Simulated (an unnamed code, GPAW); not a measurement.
# Work function of a 11-layer slab of Ag(110) at several levels

How far do functional and basis move the work function of a 11-layer slab of Ag(110)?

Main program and level: GPAW 26.7.0 and the unnamed code; unnamed-code plane waves; slab in vacuum with a dipole correction, relaxation; PAW set soft_1, in the first sound run; inputs show where later runs differ.

**1. The starting structure**

The cell holds 11 atoms: 11 Ag. Cell: a = 4.090 Å, b = 2.892 Å, c = 28.460 Å, α = 90.0°, β = 90.0°, γ = 90.0°. Vacuum lies along c.

As a file:

```cif
data_structure
_symmetry_space_group_name_H-M 'P 1'
_symmetry_Int_Tables_number 1
_cell_length_a 4.0900
_cell_length_b 2.8921
_cell_length_c 28.4603
_cell_angle_alpha 90.000
_cell_angle_beta 90.000
_cell_angle_gamma 90.000
_cell_volume 336.64
loop_
_atom_site_label
_atom_site_type_symbol
_atom_site_fract_x
_atom_site_fract_y
_atom_site_fract_z
_atom_site_occupancy
Ag1 Ag 0.00000 0.00000 0.24596 1
Ag2 Ag 0.50000 0.50000 0.29677 1
Ag3 Ag 0.00000 0.00000 0.34757 1
Ag4 Ag 0.50000 0.50000 0.39838 1
Ag5 Ag 0.00000 0.00000 0.44919 1
Ag6 Ag 0.50000 0.50000 0.50000 1
Ag7 Ag 0.00000 0.00000 0.55081 1
Ag8 Ag 0.50000 0.50000 0.60162 1
Ag9 Ag 0.00000 0.00000 0.65243 1
Ag10 Ag 0.50000 0.50000 0.70323 1
Ag11 Ag 0.00000 0.00000 0.75404 1
```

**2. Relaxation**

Forces are removed first; all later runs use this geometry. The lowest 5 atoms are held at bulk positions and keep their forces.

The input, input.yaml:

```yaml
crystal:
  lattice:
    - [4.09, 0.0, 0.0]
    - [0.0, 2.8920667351, 0.0]
    - [0.0, 0.0, 28.4603336753]
  atoms:
    - { symbol: Ag, position: [0.0, 0.0, 0.2459563574] }
    - { symbol: Ag, position: [0.5, 0.5, 0.2967650859] }
    - { symbol: Ag, position: [0.0, 0.0, 0.3475738144] }
    - { symbol: Ag, position: [0.5, 0.5, 0.3983825429] }
    - { symbol: Ag, position: [0.0, 0.0, 0.4491912715] }
    - { symbol: Ag, position: [0.5, 0.5, 0.5] }
    - { symbol: Ag, position: [0.0, 0.0, 0.5508087285] }
    - { symbol: Ag, position: [0.5, 0.5, 0.6016174571] }
    - { symbol: Ag, position: [0.0, 0.0, 0.6524261856] }
    - { symbol: Ag, position: [0.5, 0.5, 0.7032349141] }
    - { symbol: Ag, position: [0.0, 0.0, 0.7540436426] }
kpoints:
  mp_grid: { grid: [8, 11, 1] }
hamiltonian:
  xc: pbe
  pseudopotentials: { kind: paw, paw: { folder: soft_1 } }
scf:
  occupations: { method: fermi_dirac, width: 0.1 }
efield:
  axis: 3
  dipole_correction: true
  ramp_width: 0.05
relax:
  f_tol: 0.02
  max_steps: 60
  constraints: [{ sites: [0, 1, 2, 3, 4] }]
output:
  write_potential: true
  write_density: true
  volumetric_format: npy
```

The run is started by

```sh
$ dft run input.yaml --threads 4 --pin off --max-ram 8192MiB --backend cpu --events-out ev --progress --plain --runs-dir out
```

Numbers of over 12 decimals in the logs are rounded to 6 here.

The log of the run:

```text
Engine: dft, aarch64-unknown-linux-gnu
Pseudopotentials: kind: paw
Pseudopotential: Ag, paw, valence charge 19, recommended cutoff 420 eV (normal), soft_1/Ag.paw
Functional definition: PBE
  parameter kappa = 0.804
  parameter beta = 0.066725
  exchange = pbe_x(kappa = kappa, mu = beta*pi^2/3)
  correlation = pbe_c(beta = beta)
Crystal: 11 atoms, lattice volume = 336.645 Å³
Basis set: ecut = 420 eV, 6555 PW (Γ), exchange–correlation on 60×40×384 points (8 copies of the dense FFT grid, shifted against one another)
Bands: 126, of which v1, the nominal top of the filled ones, is band 105 counted from 1 (104 counted from 0)
Symmetry: 4 space group operations
k-points: 30 of 88
Non-local potential: Ag, projectors of the file, l = 0: 3, l = 1: 2, l = 2: 2, l = 3: 1
PAW form: soft (Blöchl's): semilocal exchange-correlation on the pseudo side does not see the compensation charge
PAW one-centre angular grid: Ag, 590 points (default); XC on 64 Gauss nodes
Initial density: superposition of atomic densities (neutral atoms: chi_scale 0, normalization atom)
Initial wavefunctions: pseudopotential atomic-orbital guess
Functional: x = pbe(κ = 0.804, μ = 0.219515), c = pbe(β = 0.066725)
SCF iter   1: F=—  HF=-83497.888424 eV  |F-HF|=—  |Δ(HF+E_count)|=         —  Δρ=4.93e-2  dr2=9.28e0  ethr=3.10e-3  p=0.000 e·Å  D=3.32e-13 V/Å  ΔV_dip=-0.00 eV  dr2_dipole=4.82e-9  V_vac-E_F(+/−)=4.54/4.54 eV  ⟨swp⟩=6.0  Hψ=13971  notcnv=0  defer=97
efield: sawtooth ramp at fractional position 0.9750 (placed from the atoms, in the widest stretch of the axis that holds none; the zero of the levels goes with the place), width 0.0500; the density the first Hamiltonian is built on has a dipole p = 0.000 e·Å; the dipole correction subtracts the counter field D = 3.32e-13 V/Å, which shifts the + side's vacuum level by -0.00 eV against the − side's; the planar-averaged density in the ramp window peaks in size at 2.1e-6 e/Å³
preconditioner: auto → LDOS  [metal: Δε(μ)=0.057 eV  Ē_g=9.342 eV  σ=0.100 eV  W_gap=0.14  n_scr=82 (ndim 8)  ℏωp=22.3 eV  f_vac=0.412  D(μ)=2.44/eV (n_scr^D=10)  β→1.0]
SCF iter   2: F=—  HF=-83500.463012 eV  |F-HF|=—  |Δ(HF+E_count)|=    2.57e0  Δρ=7.48e-2  dr2=1.60e1  ethr=3.10e-3  p=-0.000 e·Å  D=-4.48e-6 V/Å  ΔV_dip=0.00 eV  dr2_dipole=6.15e-8  V_vac-E_F(+/−)=3.98/3.98 eV  ⟨swp⟩=3.0  Hψ=8991  notcnv=0  defer=325
SCF iter   3: F=—  HF=-83495.616025 eV  |F-HF|=—  |Δ(HF+E_count)|=    4.85e0  Δρ=1.57e-2  dr2=6.13e-1  ethr=3.10e-3  p=-0.000 e·Å  D=-2.39e-6 V/Å  ΔV_dip=0.00 eV  dr2_dipole=1.41e-8  V_vac-E_F(+/−)=4.21/4.21 eV  ⟨swp⟩=2.6  Hψ=7095  notcnv=0  defer=313
SCF iter   4: F=—  HF=-83495.434133 eV  |F-HF|=—  |Δ(HF+E_count)|=   1.82e-1  Δρ=1.38e-3  dr2=7.53e-3  ethr=2.93e-4  p=0.000 e·Å  D=1.99e-6 V/Å  ΔV_dip=-0.00 eV  dr2_dipole=1.42e-10  V_vac-E_F(+/−)=4.12/4.12 eV  ⟨swp⟩=2.8  Hψ=7694  notcnv=0  defer=316
SCF iter   5: F=—  HF=-83495.433320 eV  |F-HF|=—  |Δ(HF+E_count)|=   8.13e-4  Δρ=6.28e-4  dr2=1.46e-3  ethr=3.60e-6  p=0.000 e·Å  D=4.35e-7 V/Å  ΔV_dip=-0.00 eV  dr2_dipole=3.45e-11  V_vac-E_F(+/−)=4.12/4.12 eV  ⟨swp⟩=2.8  Hψ=6998  notcnv=0  defer=316
SCF iter   6: F=—  HF=-83495.433279 eV  |F-HF|=—  |Δ(HF+E_count)|=   4.12e-5  Δρ=1.72e-4  dr2=1.24e-4  ethr=6.99e-7  p=0.000 e·Å  D=3.84e-7 V/Å  ΔV_dip=-0.00 eV  dr2_dipole=2.41e-13  V_vac-E_F(+/−)=4.10/4.10 eV  ⟨swp⟩=2.0  Hψ=5480  notcnv=0  defer=316
SCF iter   7: F=—  HF=-83495.433327 eV  |F-HF|=—  |Δ(HF+E_count)|=   4.82e-5  Δρ=4.15e-5  dr2=1.12e-5  ethr=5.93e-8  p=0.000 e·Å  D=1.43e-7 V/Å  ΔV_dip=-0.00 eV  dr2_dipole=2.97e-14  V_vac-E_F(+/−)=4.10/4.10 eV  ⟨swp⟩=2.0  Hψ=5366  notcnv=0  defer=316
SCF iter   8: F=-83495.433328 eV  HF=-83495.433327 eV  |F-HF|=2.35e-7  |Δ(HF+E_count)|=   7.29e-7  Δρ=1.23e-5  dr2=4.22e-7  ethr=4.78e-9  p=0.000 e·Å  D=4.54e-8 V/Å  ΔV_dip=-0.00 eV  dr2_dipole=2.90e-15  V_vac-E_F(+/−)=4.10/4.10 eV  ⟨swp⟩=11.0  Hψ=27930  notcnv=0
SCF 1 converged in 8 iterations: F = -83495.433328 eV  dr2 = 4.22e-7
  Residual-converged pass: ⟨swp⟩=1.0  Hψ=3900  notcnv=0  max |occ|·‖R‖ = 7.0e-9 eV (tolerance 1.0e-8 eV)  dr2=4.22e-7  dr2_onsite=6.91e-8  max |Δocc| = 3.0e-11
  greatest PAW one-centre occupation: 1.001 electrons in one spin orbital (limit 2), on the Ag atom at site 5 (counted from 0), in its partial waves of l = 0
relax step   1: F+E_penalty+E_count = -83495.43332768 eV  Δ(F+E_penalty+E_count) = +0.000e0 eV  max|allowed force component| = 3.285e-1 eV/Å  Δτ_max = 0.0000 Å  (8 SCF iters, dr2 threshold 1.00e-5 eV, accepted)
Initial density: handed on by an earlier stage of this run
Initial wavefunctions: those handed on with the density
iter 1 solved again at ethr=3.59e-5 eV; its pass at ethr=3.10e-3 eV (dr2=7.50e-2 eV) is discarded
SCF iter   1: F=—  HF=-83495.491385 eV  |F-HF|=—  |Δ(HF+E_count)|=         —  Δρ=4.36e-3  dr2=6.94e-2  ethr=3.59e-5  p=0.000 e·Å  D=1.71e-7 V/Å  ΔV_dip=-0.00 eV  dr2_dipole=2.04e-3  V_vac-E_F(+/−)=4.11/4.11 eV  ⟨swp⟩=2.0  Hψ=14536  notcnv=0  defer=296
efield: sawtooth ramp at fractional position 0.9750 (handed on by an earlier solve), width 0.0500; the density the first Hamiltonian is built on has a dipole p = 0.000 e·Å; the dipole correction subtracts the counter field D = 1.71e-7 V/Å, which shifts the + side's vacuum level by -0.00 eV against the − side's; the planar-averaged density in the ramp window peaks in size at 3.1e-6 e/Å³
preconditioner: auto → LDOS  [metal: Δε(μ)=0.075 eV  Ē_g=9.629 eV  σ=0.100 eV  W_gap=0.19  n_scr=82 (ndim 8)  ℏωp=22.3 eV  f_vac=0.407  D(μ)=2.65/eV (n_scr^D=10)  β→1.0]
SCF iter   2: F=—  HF=-83495.484496 eV  |F-HF|=—  |Δ(HF+E_count)|=   6.89e-3  Δρ=3.41e-3  dr2=8.21e-2  ethr=3.32e-5  p=0.001 e·Å  D=8.00e-4 V/Å  ΔV_dip=-0.02 eV  dr2_dipole=1.74e-2  V_vac-E_F(+/−)=4.08/4.10 eV  ⟨swp⟩=2.0  Hψ=6458  notcnv=0  defer=296
SCF iter   3: F=—  HF=-83495.468254 eV  |F-HF|=—  |Δ(HF+E_count)|=   1.62e-2  Δρ=4.63e-4  dr2=2.07e-3  ethr=3.32e-5  p=-0.001 e·Å  D=-6.98e-4 V/Å  ΔV_dip=0.02 eV  dr2_dipole=1.03e-3  V_vac-E_F(+/−)=4.12/4.10 eV  ⟨swp⟩=2.0  Hψ=5776  notcnv=0  defer=296
SCF iter   4: F=—  HF=-83495.468792 eV  |F-HF|=—  |Δ(HF+E_count)|=   5.38e-4  Δρ=6.55e-4  dr2=1.31e-3  ethr=9.89e-7  p=-0.001 e·Å  D=-5.46e-4 V/Å  ΔV_dip=0.02 eV  dr2_dipole=1.55e-6  V_vac-E_F(+/−)=4.11/4.10 eV  ⟨swp⟩=2.1  Hψ=6757  notcnv=0  defer=310
SCF iter   5: F=—  HF=-83495.468422 eV  |F-HF|=—  |Δ(HF+E_count)|=   3.69e-4  Δρ=3.93e-5  dr2=5.10e-6  ethr=6.29e-7  p=-0.001 e·Å  D=-7.91e-4 V/Å  ΔV_dip=0.02 eV  dr2_dipole=6.72e-7  V_vac-E_F(+/−)=4.12/4.10 eV  ⟨swp⟩=2.0  Hψ=6373  notcnv=0  defer=312
SCF iter   6: F=-83495.468424 eV  HF=-83495.468423 eV  |F-HF|=2.56e-7  |Δ(HF+E_count)|=   1.11e-6  Δρ=1.30e-5  dr2=6.82e-7  ethr=2.44e-9  p=-0.001 e·Å  D=-7.43e-4 V/Å  ΔV_dip=0.02 eV  dr2_dipole=5.53e-8  V_vac-E_F(+/−)=4.12/4.10 eV  ⟨swp⟩=11.7  Hψ=28909  notcnv=0
SCF 2 converged in 6 iterations: F = -83495.468424 eV  dr2 = 6.82e-7
  Residual-converged pass: ⟨swp⟩=1.0  Hψ=3900  notcnv=0  max |occ|·‖R‖ = 7.0e-9 eV (tolerance 1.0e-8 eV)  dr2=6.82e-7  dr2_onsite=2.29e-8  max |Δocc| = 2.1e-11
  greatest PAW one-centre occupation: 1.001 electrons in one spin orbital (limit 2), on the Ag atom at site 3 (counted from 0), in its partial waves of l = 0
relax step   2: F+E_penalty+E_count = -83495.46842372 eV  Δ(F+E_penalty+E_count) = -3.510e-2 eV  max|allowed force component| = 4.278e-2 eV/Å  Δτ_max = 0.1944 Å  (6 SCF iters, dr2 threshold 6.74e-6 eV, accepted)
SCF iter   1: F=—  HF=-83495.475652 eV  |F-HF|=—  |Δ(HF+E_count)|=         —  Δρ=1.83e-3  dr2=1.30e-2  ethr=5.52e-5  p=-0.001 e·Å  D=-7.43e-4 V/Å  ΔV_dip=0.02 eV  dr2_dipole=5.45e-4  V_vac-E_F(+/−)=4.13/4.10 eV  ⟨swp⟩=4.5  Hψ=8349  notcnv=0  defer=322
efield: sawtooth ramp at fractional position 0.9750 (handed on by an earlier solve), width 0.0500; the density the first Hamiltonian is built on has a dipole p = -0.001 e·Å; the dipole correction subtracts the counter field D = -7.43e-4 V/Å, which shifts the + side's vacuum level by +0.02 eV against the − side's; the planar-averaged density in the ramp window peaks in size at 3.3e-6 e/Å³
preconditioner: auto → LDOS  [metal: Δε(μ)=0.051 eV  Ē_g=9.613 eV  σ=0.100 eV  W_gap=0.13  n_scr=82 (ndim 8)  ℏωp=22.3 eV  f_vac=0.405  D(μ)=2.69/eV (n_scr^D=10)  β→1.0]
SCF iter   2: F=—  HF=-83495.474313 eV  |F-HF|=—  |Δ(HF+E_count)|=   1.34e-3  Δρ=1.53e-3  dr2=1.83e-2  ethr=6.23e-6  p=0.000 e·Å  D=4.76e-5 V/Å  ΔV_dip=-0.00 eV  dr2_dipole=7.91e-3  V_vac-E_F(+/−)=4.10/4.10 eV  ⟨swp⟩=2.5  Hψ=7268  notcnv=0  defer=322
SCF iter   3: F=—  HF=-83495.471279 eV  |F-HF|=—  |Δ(HF+E_count)|=   3.03e-3  Δρ=2.28e-4  dr2=1.09e-3  ethr=6.23e-6  p=-0.001 e·Å  D=-7.33e-4 V/Å  ΔV_dip=0.02 eV  dr2_dipole=8.65e-4  V_vac-E_F(+/−)=4.12/4.10 eV  ⟨swp⟩=2.0  Hψ=5343  notcnv=0  defer=322
SCF iter   4: F=—  HF=-83495.471315 eV  |F-HF|=—  |Δ(HF+E_count)|=   3.54e-5  Δρ=3.38e-4  dr2=3.67e-4  ethr=5.23e-7  p=-0.001 e·Å  D=-6.76e-4 V/Å  ΔV_dip=0.02 eV  dr2_dipole=2.45e-5  V_vac-E_F(+/−)=4.12/4.10 eV  ⟨swp⟩=2.0  Hψ=6304  notcnv=0  defer=322
SCF iter   5: F=—  HF=-83495.471212 eV  |F-HF|=—  |Δ(HF+E_count)|=   1.03e-4  Δρ=4.38e-5  dr2=6.84e-6  ethr=1.76e-7  p=-0.002 e·Å  D=-8.56e-4 V/Å  ΔV_dip=0.02 eV  dr2_dipole=1.12e-6  V_vac-E_F(+/−)=4.12/4.10 eV  ⟨swp⟩=2.0  Hψ=6336  notcnv=0  defer=322
SCF iter   6: F=—  HF=-83495.471557 eV  |F-HF|=—  |Δ(HF+E_count)|=   3.45e-4  Δρ=6.38e-6  dr2=2.28e-7  ethr=3.27e-9  p=-0.002 e·Å  D=-8.33e-4 V/Å  ΔV_dip=0.02 eV  dr2_dipole=2.44e-8  V_vac-E_F(+/−)=4.12/4.10 eV  ⟨swp⟩=3.0  Hψ=7491  notcnv=0  defer=322
SCF iter   7: F=-83495.471557 eV  HF=-83495.471557 eV  |F-HF|=1.78e-9  |Δ(HF+E_count)|=   1.64e-7  Δρ=3.14e-6  dr2=4.16e-8  ethr=4.78e-11  p=-0.002 e·Å  D=-8.15e-4 V/Å  ΔV_dip=0.02 eV  dr2_dipole=1.63e-9  V_vac-E_F(+/−)=4.12/4.10 eV  ⟨swp⟩=9.9  Hψ=25136  notcnv=0
SCF 3 converged in 7 iterations: F = -83495.471557 eV  dr2 = 4.16e-8
relax step   3: F+E_penalty+E_count = -83495.47155669 eV  Δ(F+E_penalty+E_count) = -3.133e-3 eV  max|allowed force component| = 1.781e-2 eV/Å  Δτ_max = 0.0562 Å  (7 SCF iters, accepted)
NSCF: frozen V_eff on 30 k-points
the band table was solved once a step of the walk had ended and its energy, with any forces and stress, was formed, with the checks that follow a solve (18580 applications of the Hamiltonian). They found nothing against the state; the energy, forces and stress were not computed again (output.eigenvalues in the input reference)
WARN: The output density's exchange-correlation potential varies sharply where the density is thin. Do not read a vacuum level from v_tot or v_xc, or from such a field of the output density. On a cell that repeats whose density bears no net charge and no dipole along the vacuum's axis use v_es (v_loc + v_h of the components); under efield.dipole_correction with no amplitude use v_es + v_field, which holds any externa [...]
SCF converged after 7 iterations
Free energy (F): -83495.471557 eV
Harris-Foulkes:  -83495.471557 eV  (|F-HF|=1.78e-9)
Internal energy: -83495.381726 eV  (E = F + TS)
E sigma→0 (E₀):  -83495.426641 eV
Entropy (-TS):   -0.089831 eV (-8.166 meV/atom)
Fermi energy:    7.821901 eV
Dipole field:    D = -0.000857 V/Å  (p = -0.001595 e·Å, saw-weighted, corrected)
Work function:   Φ+ = 4.1228 eV   Φ− = 4.0984 eV
Levels:          The Fermi level and band energies are counted from a zero that moves with the ramp; work functions are not
--- Per-component energies (eV) ---
  E_band       = -4554.030505
  E_kinetic    = 5144.065942
  E_local      = -320258.328840  (includes V_loc(G=0)·N_el)
  E_nonlocal   = 349.972620
  E_hartree    = 158963.235847
  E_xc         = -1746.832835
  E_vxc        = -2210.540640  (∫ρ·V_xc dr)
  E_paw        = -43511.746589  (= ΣΔE_a)
  E_vpaw       = -5505.681730  (= ΣTr[D̂ρ^β])
  E_aug_tail   = 0.004178  (compensation charges beyond the density's cutoff)
  E_efield     = 0.000001  (sawtooth field / dipole correction)
  E_vefield    = 0.014350  (∫n·V_field dr)
  E_ewald      = 117564.247949
  E_smearing   = -0.089831  (= −TS)
  E_closure    = 0.000000  (closes the sum)
  Σ components = -83495.471557   (vs F -83495.471557, Δ=0.00e0)
--- Forces (eV/Å), atoms counted from 1 ---
  atom   1  Ag     0.00000000     0.00000000     0.06146081
  atom   2  Ag     0.00000000     0.00000000    -0.32769206
  atom   3  Ag     0.00000000     0.00000000    -0.04435126
  atom   4  Ag     0.00000000     0.00000000     0.09635786
  atom   5  Ag     0.00000000     0.00000000     0.21147845
  atom   6  Ag     0.00000000     0.00000000     0.00001484
  atom   7  Ag     0.00000000     0.00000000    -0.00936986
  atom   8  Ag     0.00000000     0.00000000    -0.00586593
  atom   9  Ag     0.00000000     0.00000000     0.00478689
  atom  10  Ag     0.00000000     0.00000000    -0.00457740
  atom  11  Ag     0.00000000     0.00000000     0.01781401
  max |Σ_I F_I| component: 5.64e-5 eV/Å
--- Band table (eV; the first three rows and the last of 30) ---
  k-point 0: bands = [... 101 lower, 4.9808, 5.0185, 5.4969, 6.5712, 7.8400, 9.2490, 9.7889, 10.5919, ... 17 higher]
  k-point 1: bands = [... 101 lower, 4.9604, 5.0207, 5.5581, 6.6923, 7.9974, 9.4213, 10.1977, 10.8276, ... 17 higher]
  k-point 2: bands = [... 101 lower, 4.9701, 5.0206, 5.7685, 7.0507, 8.4404, 9.8974, 11.2453, 11.3011, ... 17 higher]
  k-point 29: bands = [... 101 lower, 8.3429, 8.4495, 9.3550, 9.5305, 10.4039, 10.7009, 11.4912, 11.6770, ... 17 higher]
--- Relaxed structure (3 steps of the walk, 3 accepted, 0 SCFs on fresh bases) ---
  F+E_penalty+E_count = -83495.47155669 eV   max|allowed force component| = 1.781e-2 eV/Å
  atoms:
    - { symbol: Ag, position: [0.0, 0.0, 0.245956] }
    - { symbol: Ag, position: [0.5, 0.500000, 0.2967650859] }
    - { symbol: Ag, position: [0.0, 0.0, 0.3475738144] }
    - { symbol: Ag, position: [0.5, 0.500000, 0.3983825429] }
    - { symbol: Ag, position: [0.0, 0.0, 0.449191] }
    - { symbol: Ag, position: [0.5, 0.500000, 0.502099] }
    - { symbol: Ag, position: [0.0, 0.0, 0.554118] }
    - { symbol: Ag, position: [0.5, 0.500000, 0.606533] }
    - { symbol: Ag, position: [0.0, 0.0, 0.658298] }
    - { symbol: Ag, position: [0.5, 0.500000, 0.711832] }
    - { symbol: Ag, position: [0.0, 0.0, 0.760203] }
```

Elapsed: 3.6 min, on 4 threads of Arm Neoverse N1, shared host; peak memory 1.6 GiB.

The steps of the relaxation:

```csv
step,energy less that of the first step (eV),largest force component (eV/Å)
1,0.0000,0.3285
2,-0.0351,0.0428
3,-0.0382,0.0178
```

The run keeps the 4 symmetry operations that it works with, so distortions that break them were not tested.

The atoms that moved most (Å):

```csv
atom,dx,dy,dz,length
Ag10,0.000,0.000,0.245,0.245
Ag11,0.000,0.000,0.175,0.175
Ag9,0.000,0.000,0.167,0.167
Ag8,0.000,0.000,0.140,0.140
Ag7,0.000,0.000,0.094,0.094
Ag6,0.000,0.000,0.060,0.060
```

Numbers from this step:

```yaml
free_energy: -83495.4716 eV
smearing_term_ts: 0.08983 eV
symmetry_operations: 4
upper_work_function: 4.123 eV
lower_work_function: 4.098 eV
dipole_along_the_normal: -0.001595 e·Å
dipole_field: -8.57e-4 V/Å
vacuum_level_above: 11.94 eV
vacuum_level_below: 11.92 eV
```

Electrostatic potential energy of an electron (with the applied field's), less the Fermi level, planar mean against z:

```csv
z (Å),"electrostatic potential energy of an electron (with the applied field's), less the Fermi level, planar mean (eV)"
0,4.11
1,4.10
2,4.10
3,4.10
4,4.08
5,3.93
6,1.81
7,-4.95
8,-5.63
9,-5.84
10,-5.54
11,-5.71
12,-5.91
13,-5.43
14,-5.42
15,-5.45
16,-5.45
17,-5.48
18,-5.54
19,-5.38
20,-5.45
21,-6.46
22,-4.17
23,3.31
24,4.06
25,4.12
26,4.12
27,4.12
28,4.12
```

The valence density, planar mean oscillates, so the rows of the table below give means over windows of 1.48 Å about each position, cut where the curve ends. Its maxima inside the range that stand out by 2 % of the span (Å: e/Å³): 7.0: 1.65, 8.4: 1.69, 9.9: 1.68, 11.3: 1.65, 12.7: 1.68, 14.2: 1.66, 15.7: 1.66, 17.2: 1.65, 18.7: 1.66, 20.3: 1.67, 21.6: 1.66. Its minima: 7.7: 0.569, 9.2: 0.570, 10.7: 0.584, 12.0: 0.581, 13.5: 0.513, 15.0: 0.544, 16.5: 0.534, 17.9: 0.555, 19.6: 0.505, 20.9: 0.665.

The valence density, planar mean by z; means over each step:

```csv
z (Å),"valence density, planar mean (e/Å³)"
2.22,1.0e-5
3.70,3.7e-4
5.18,0.0170
6.66,0.908
8.14,1.11
9.62,1.11
11.10,1.10
12.58,1.10
14.06,1.07
15.54,1.08
17.02,1.08
18.50,1.09
19.98,1.07
21.46,1.10
22.94,0.100
24.42,0.00133
25.90,3.5e-5
```

The relaxation lowered the energy of the cell by 0.0382 eV.

[end of part 1 of 3]

[Logs are printed without paths, hosts, clocks, repeated set-up lines and the standing remarks that a program may print on its own settings, such as how far it seeks lower states.]

[Hosts, paths, dates, database ids (printed as entryN), source tags and the programs' standing remarks are cut or masked in the printed files.]
